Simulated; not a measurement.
# λ, α²F and ρ(T) of CoOs in the Bh ordering, part 4 of 5

The plan: relax CoOs in the Bh ordering, check its phonons, and, if the lattice is stable, compute its Eliashberg function and ρ(T).

DFT PBEsol, scalar-relativistic, plane waves, PAW.

So far, log mean phonon energy ħω_log, spin up (meV): step 5 (resistivity: q 2×2×1, k 8×8×4, scattering 12×12×8) 19.7; step 6 (k-mesh 9×9×6, scattering mesh 18×18×8, q mesh 3×3×2) 21.6. Also resistivity at 300 K (μΩ cm): step 5 15.4; step 6 13.7. The relaxed cell has a = 2.636, c = 4.052 Å (conventional setting).

The structure was built from a prototype and need not be the compound's stable phase.

### Step 7. Coupling and resistivity: Fermi–Dirac smearing of 0.15 eV

The smearing of the ground state and the response alone departs from the run on q 2×2×1, k 8×8×4, scattering 12×12×8; it decides how sharply the Fermi surface screens the phonons.

input.yaml reads:

```yaml
crystal:
  lattice:
    - [2.6357573204, 2.9142e-06, 0.0]
    - [-1.317881184, 2.2826313406, 0.0]
    - [0.0, 0.0, 4.0519475317]
  atoms:
    - { symbol: Co, position: [0.3333333333, 0.6666666667, 0.25], spin: 0.76 }
    - { symbol: Os, position: [0.6666666667, 0.3333333333, 0.75] }
kpoints:
  mp_grid: { grid: [8, 8, 4] }
hamiltonian:
  xc: pbesol
scf:
  occupations: { method: fermi_dirac, width: 0.15 }
output:
  eigenvalues: true
  populations: true
magnetization:
  spin_polarized: true
phonons:
  method: dfpt
  qmesh: [2, 2, 1]
  temperatures: { t_max: 1000, t_step: 50 }
  qpath:
    path:
      - [[0.0, 0.0, 0.0], [0.5, 0.0, 0.0], [0.33333333, 0.33333333, 0.0], [0.0, 0.0, 0.0], [0.0, 0.0, 0.5], [0.5, 0.0, 0.5], [0.33333333, 0.33333333, 0.5], [0.0, 0.0, 0.5]]
      - [[0.5, 0.0, 0.5], [0.5, 0.0, 0.0]]
      - [[0.33333333, 0.33333333, 0.5], [0.33333333, 0.33333333, 0.0]]
    npoints: 10
  electrical_resistivity:
    mesh: [12, 12, 8]
    temperatures: [20.0, 50.0, 77.0, 100.0, 150.0, 200.0, 300.0, 400.0, 600.0, 800.0]
  electron_occupations: "off"
```

On the command line:

```console
$ dft run input.yaml --threads 4 --pin off --max-ram 8192MiB --backend cpu --events-out ev --progress --plain --runs-dir out
```

Numbers of over 12 decimals in the logs are rounded to 6 here.

The log of the run:

```text
[...]
Crystal: 2 atoms, lattice volume = 24.378 Å³
Basis set: ecut = 420 eV, 487 PW (Γ), exchange–correlation on 36×36×60 points (8 copies of the dense FFT grid, shifted against one another)
Bands: 21, of which v1, the nominal top of the filled ones, is band 17 counted from 1 (16 counted from 0)
Symmetry: 12 space group operations
[...]
k-points: 30 of 256 (time reversal used)
[...]
Starting moments: Σ|m| = 0.76 μB on 1 of 2 sites
[...]
SCF 1 converged in 15 iterations: F = -16343.876766 eV  dr2 = 1.59e-10
[...]
SCF iter   1: F=—  HF=-16343.876766 eV  |F-HF|=—  |Δ(HF+E_count)|=         —  Δρ=1.27e-6 (↑1.27e-6 ↓1.12e-6)  dr2=5.86e-11  dr2_m=3.03e-10  M=0.304 μB ∫|m|=0.363 μB  β_m=0.65  ethr=7.47e-9  ⟨swp⟩=4.0  Hψ=9039  notcnv=0
eigensolver tolerance schedule: the retry pair's looser diagonalisation over-reported the residual by 42035.99 of it (diagonalisation noise at 0.11 of the residual, at the tolerance the schedule requests for it); recorded, not acted on — ethr = c·dr2/N_el stays at c = 1.0e-1
[...]
SCF iter   2: F=—  HF=-16343.876766 eV  |F-HF|=—  |Δ(HF+E_count)|=  2.33e-10  Δρ=1.21e-6 (↑7.44e-7 ↓1.21e-6)  dr2=1.86e-10  dr2_m=1.97e-10  M=0.304 μB ∫|m|=0.363 μB  β_m=0.65  ethr=1.00e-12  ⟨swp⟩=2.8  Hψ=2692  notcnv=0
[...]
SCF iter   8: F=-16343.876766 eV  HF=-16343.876766 eV  |F-HF|=1.46e-11  |Δ(HF+E_count)|=  9.09e-12  Δρ=9.09e-8 (↑9.09e-8 ↓7.01e-8)  dr2=7.06e-12  dr2_m=5.71e-14  M=0.304 μB ∫|m|=0.363 μB  ethr=1.00e-12  ⟨swp⟩=3.9  Hψ=4908  notcnv=0
SCF 2 converged in 8 iterations: F = -16343.876766 eV  dr2 = 7.06e-12
[...]
SCF iter   8: F=-16343.876766 eV  HF=-16343.876766 eV  |F-HF|=1.09e-11  |Δ(HF+E_count)|=  9.09e-12  Δρ=9.30e-8 (↑9.30e-8 ↓6.90e-8)  dr2=7.10e-12  dr2_m=6.12e-14  M=0.304 μB ∫|m|=0.363 μB  ethr=1.00e-12  ⟨swp⟩=1.1  Hψ=2764  notcnv=0
SCF 3 converged in 8 iterations: F = -16343.876766 eV  dr2 = 7.10e-12
[...]
SCF converged after 8 iterations
Magnetization: 0.3043 μB (16.6521 up, 16.3479 down)
Absolute magnetization: 0.3635 μB (∫|ρ↑−ρ↓|, with the PAW one-centre terms)
[...]
Per-site moments (μB) at R_I (Å): [(0.327824, 1.045206), (-0.00794078, 1.045206)]
Free energy (F): -16343.876766 eV
[...]
Internal energy: -16343.697958 eV  (E = F + TS)
E sigma→0 (E₀):  -16343.787362 eV
Entropy (-TS):   -0.178808 eV (-89.404 meV/atom)
Fermi energy:    23.094512 eV
[...]
--- Band table (eV; the first three rows and the last of 60) ---
  k-point 0 ↑: bands = [... 13 lower, 21.3748, 21.3748, 21.4374, 21.4374, 23.4357, 24.3643, 24.3643, 32.2567]
  k-point 1 ↑: bands = [... 13 lower, 21.1031, 21.1031, 21.5748, 22.0521, 22.0521, 24.3738, 24.3738, 34.6716]
  k-point 2 ↑: bands = [... 13 lower, 20.5866, 20.8442, 20.8442, 22.6171, 22.6171, 24.2806, 24.2806, 36.7550]
  k-point 29 ↓: bands = [... 13 lower, 20.8594, 21.9736, 22.2718, 23.3737, 24.5219, 27.6155, 31.0114, 31.7330]
[...]
ASR residual: 2.120e-3 → 0.000e0 eV/Å²; symmetrization residual: 6.609e-7 eV/Å²
  ASR residual per site (eV/Å²): 2.12e-3 1.46e-3
  Γ frequencies (cm⁻¹): 0.00 0.00 0.00 186.56 186.56 274.17
--- Phonons (arbitrary-q DFPT): 2 irreducible q on the 2×2×1 mesh ---
[...]
interpolated dispersion: 93 rows × 6 modes
[...]
--- Electrical resistivity: potentials and phonons of a 2×2×1 supercell ---
[...]
at the Fermi level of each mesh (of a tensor a third of its trace):
[...]
12×12×8     up              1.6374              4.8543    0.6539    0.7974          20.711
        12×12×8   down              1.1356              4.7001    0.4147    0.5386          20.775
          6×6×4     up              1.1458              4.5136    0.4790    0.5353          20.758
          6×6×4   down              1.2836              4.5488    0.4062    0.5265          20.929
  resistivity on the deck's mesh, µΩ·cm:
[...]
20.00     4.4233e-3              no     3.7982e-3     3.7982e-3     5.6736e-3       9.2965e-3         5.9867e-3
     50.00     3.8351e-1              no     3.3735e-1     3.3735e-1     4.7582e-1       6.0722e-1         3.9191e-1
     77.00      1.5538e0             yes      1.3884e0      1.3884e0      1.8845e0        2.0220e0          1.5188e0
    100.00      2.9378e0              no      2.6385e0      2.6385e0      3.5363e0        3.4963e0          2.8285e0
    150.00      6.1874e0              no      5.5564e0      5.5564e0      7.4495e0        6.8172e0          5.8960e0
    200.00      9.3225e0              no      8.3573e0      8.3573e0      1.1253e1        1.0046e1          8.8631e0
    300.00      1.5220e1              no      1.3625e1      1.3625e1      1.8411e1        1.6234e1          1.4461e1
    400.00      2.0860e1              no      1.8668e1      1.8668e1      2.5244e1        2.2225e1          1.9827e1
    600.00      3.1772e1              no      2.8450e1      2.8450e1      3.8415e1        3.3949e1          3.0241e1
    800.00      4.2417e1             yes      3.8048e1      3.8048e1      5.1156e1        4.5530e1          4.0438e1
[...]
vibrations of 4 cells: unjudged by the run; compare a larger repeat
[...]
--- Löwdin populations: 2 sites ---
  site symbol       q [e]    m [muB]
     0     Co     16.7227     0.3195
     1     Os     15.8922    -0.0058
  spilling = 0.011671 (of n_electrons = 33.000000)
```

Wall time 69 s (4 threads of Intel Xeon 6975P-C (Granite Rapids), shared host); peak memory 1 GiB.

Numbers from this step:

```yaml
magnetization: 0.3043 μB
absolute_magnetization: 0.3635 μB
site_moments: 0.3278, -0.007941 μB
zero_point_energy: 0.06571 eV/cell
highest_frequency_solved_or_plainly_interpolated: 274.2 cm⁻¹
debye_temperature_second_moment: 344 K
resistivity_at_300_k: 15.22 μΩ cm, mean of the axes
resistivity_times_mean_free_path: 4.54, 4.54, 6.154 × 10⁻¹⁶ Ω m² (xx, yy, zz)
coupling_lambda_by_branch: 0.0881, 0.0742, 0.103, 0.0963, 0.148, 0.0458 (branches by rank of frequency)
coupling_constant_lambda_spin_up: 0.6539
coupling_constant_lambda_spin_down: 0.4147
log_mean_phonon_energy_omega_log_spin_up: 20.71 meV
log_mean_phonon_energy_omega_log_spin_down: 20.78 meV
density_of_states_at_the_fermi_level_spin_up: 1.637 states/eV a spin and cell
density_of_states_at_the_fermi_level_spin_down: 1.136 states/eV a spin and cell
transport_coupling_constant_lambda_tr_spin_up: 0.8186, 0.8186, 0.7551 (xx, yy, zz)
```

Phonon-limited, linearised Boltzmann equation on a 12x12x8 mesh. Resistivity against temperature; values in μΩ cm:

| temperature (K) | along x | along z |
| --- | --- | --- |
| 20 | 0.00380 | 0.00567 |
| 50 | 0.337 | 0.476 |
| 77 | 1.39 | 1.88 |
| 100 | 2.64 | 3.54 |
| 150 | 5.56 | 7.45 |
| 200 | 8.36 | 11.2 |
| 300 | 13.6 | 18.4 |
| 400 | 18.7 | 25.2 |
| 600 | 28.4 | 38.4 |
| 800 | 38.0 | 51.2 |

Some states were left unconverged by the eigensolver. By its own test the run is not converged in the mesh. λ = 0.556 and 15.2 μΩ cm at 300 K, against 0.570 and 15.4 in the run with q 2×2×1, k 8×8×4, scattering 12×12×8 (-2.5 % and -1.1 %). The run's own test puts 5 % between its two finest meshes on the component of the resistivity at 300 K that moves most, more than that change; on the next coarser mesh the mean ρ changes by +1.1 % between the two runs, against -1.1 % on the finest. By the run's own test λ of one spin channel moves by 27 % between its two finest scattering meshes.

(Part 4 of 5 ends here.)

[Logs are printed without paths, hosts, clocks, repeated set-up lines and the standing remarks that a program may print on its own settings, such as how far it seeks lower states.]

[Hosts, paths, dates, database ids (printed as entryN), source tags and the programs' standing remarks are cut or masked in the printed files.]
